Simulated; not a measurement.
Computed results, one entry a study.

```json
{"subject": "3-layer 2H-WSSe (2H stacking) in a perpendicular field", "lattice_ang": [[3.217, -0.0, 0.0], [-1.6085, 2.786, 0.0], [0.0, 0.0, 33.739]], "atoms": [["Se", 0.3333, 0.6667, 0.2668], ["W", 1.0, 1.0, 0.3177], ["S", 0.3333, 0.6667, 0.3634], ["Se", 1.0, 1.0, 0.4517], ["W", 0.3333, 0.6667, 0.5026], ["S", 0.0, 1.0, 0.5483], ["Se", 0.3333, 0.6667, 0.6366], ["W", 0.0, 1.0, 0.6875], ["S", 0.3333, 0.6667, 0.7332]], "method": "plane-wave DFT, PBE-D3(BJ), built-in PAW (and 1 further level or step)", "program": "unnamed code", "settings_of_one_run": "cutoff 420 eV, 18×18×1 k-mesh, smearing width 0.02585 eV, 3 layers, stack 3-layer 2H-WSSe (2H stacking), PAW set soft 2", "cost": "6 runs, 15 min in all on 4 threads of Intel Xeon at 2.50GHz (Skylake/Cascade Lake), shared host (the runs of this entry)", "notes": "The program’s warnings: xc potential rough in thin density. Semilocal functionals give gaps that are too small, and excitons are not included. Spin-orbit coupling is left out, which matters for the bands of elements this heavy.", "results": {"gap_without_field": "0.364 eV", "ionisation_energy_upper_face": "5.67 eV", "electron_affinity_upper_face": "5.31 eV", "step_between_the_vacuum_levels": "2.03 eV", "equivalent_conductor_thickness_atoms_held": "16.2 Å"}}
```

```json
{"subject": "3-layer H-GeGe-H chair (AA) in a perpendicular field", "lattice_ang": [[4.0472, -0.0, -0.0], [-2.0236, 3.505, -0.0], [0.0, 0.0, 31.5117]], "atoms": [["H", 0.6667, 0.3333, 0.2856], ["Ge", 0.6667, 0.3333, 0.3348], ["Ge", 0.3333, 0.6667, 0.3582], ["H", 0.3333, 0.6667, 0.4072], ["H", 0.6667, 0.3333, 0.4393], ["Ge", 0.6667, 0.3333, 0.4884], ["Ge", 0.3333, 0.6667, 0.5116], ["H", 0.3333, 0.6667, 0.5607], ["H", 0.6667, 0.3333, 0.5928], ["Ge", 0.6667, 0.3333, 0.6418], ["Ge", 0.3333, 0.6667, 0.6652], ["H", 0.3333, 0.6667, 0.7144]], "method": "plane-wave DFT, PBE-D3(BJ), built-in PAW (and 1 further level or step)", "program": "unnamed code", "settings_of_one_run": "cutoff 420 eV, 12×12×1 k-mesh, smearing width 0.02585 eV, 3 layers, stack 3-layer H-GeGe-H chair (AA), PAW set soft 2", "cost": "6 runs, 9.7 min in all on 4 threads of Intel Xeon at 2.50GHz (Skylake/Cascade Lake), shared host (the runs of this entry)", "notes": "The program’s warnings: xc potential rough in thin density. Semilocal functionals give gaps that are too small, and excitons are not included. Spin-orbit coupling is left out.", "results": {"gap_without_field": "0.914 eV", "ionisation_energy_upper_face": "4.90 eV", "electron_affinity_upper_face": "3.98 eV", "equivalent_conductor_thickness_atoms_held": "11.1 Å"}}
```

```json
{"subject": "4-layer 1T-CdCl2 (AA) in a perpendicular field", "lattice_ang": [[3.8531, 0.0, -0.0], [-1.9266, 3.3369, 0.0], [0.0, 0.0, 38.4781]], "atoms": [["Cl", 0.6667, 0.3333, 0.2339], ["Cd", 1.0, 0.0, 0.2717], ["Cl", 0.3333, 0.6667, 0.3092], ["Cl", 0.6667, 0.3333, 0.3864], ["Cd", 1.0, 0.0, 0.4239], ["Cl", 0.3333, 0.6667, 0.4615], ["Cl", 0.6667, 0.3333, 0.5385], ["Cd", 0.0, 1.0, 0.5761], ["Cl", 0.3333, 0.6667, 0.6136], ["Cl", 0.6667, 0.3333, 0.6908], ["Cd", 0.0, 1.0, 0.7283], ["Cl", 0.3333, 0.6667, 0.7661]], "method": "plane-wave DFT, PBE-D3(BJ), built-in PAW (and 1 further level or step)", "program": "unnamed code", "settings_of_one_run": "cutoff 420 eV, 12×12×1 k-mesh, smearing width 0.02585 eV, 4 layers, stack 4-layer 1T-CdCl2 (AA), PAW set soft 2", "cost": "6 runs, 20 min in all on 4 threads of Intel Xeon at 2.50GHz (Skylake/Cascade Lake), shared host (the runs of this entry)", "notes": "The program’s warnings: xc potential rough in thin density. Semilocal functionals give gaps that are too small, and excitons are not included. Spin-orbit coupling is left out, which matters for the bands of elements this heavy.", "results": {"gap_without_field": "3.64 eV", "ionisation_energy_upper_face": "7.98 eV", "electron_affinity_upper_face": "4.34 eV", "equivalent_conductor_thickness_atoms_held": "15.8 Å"}}
```

[Logs are printed without paths, hosts, clocks, repeated set-up lines and the standing remarks that a program may print on its own settings, such as how far it seeks lower states.]

[Hosts, paths, dates, database ids (printed as entryN), source tags and the programs' standing remarks are cut or masked in the printed files.]

[Maps of the electrostatic potential energy from the program leave out the sawtooth potential of an applied field or a dipole correction, so their vacuum need not be flat; planar profiles and work functions include it.]
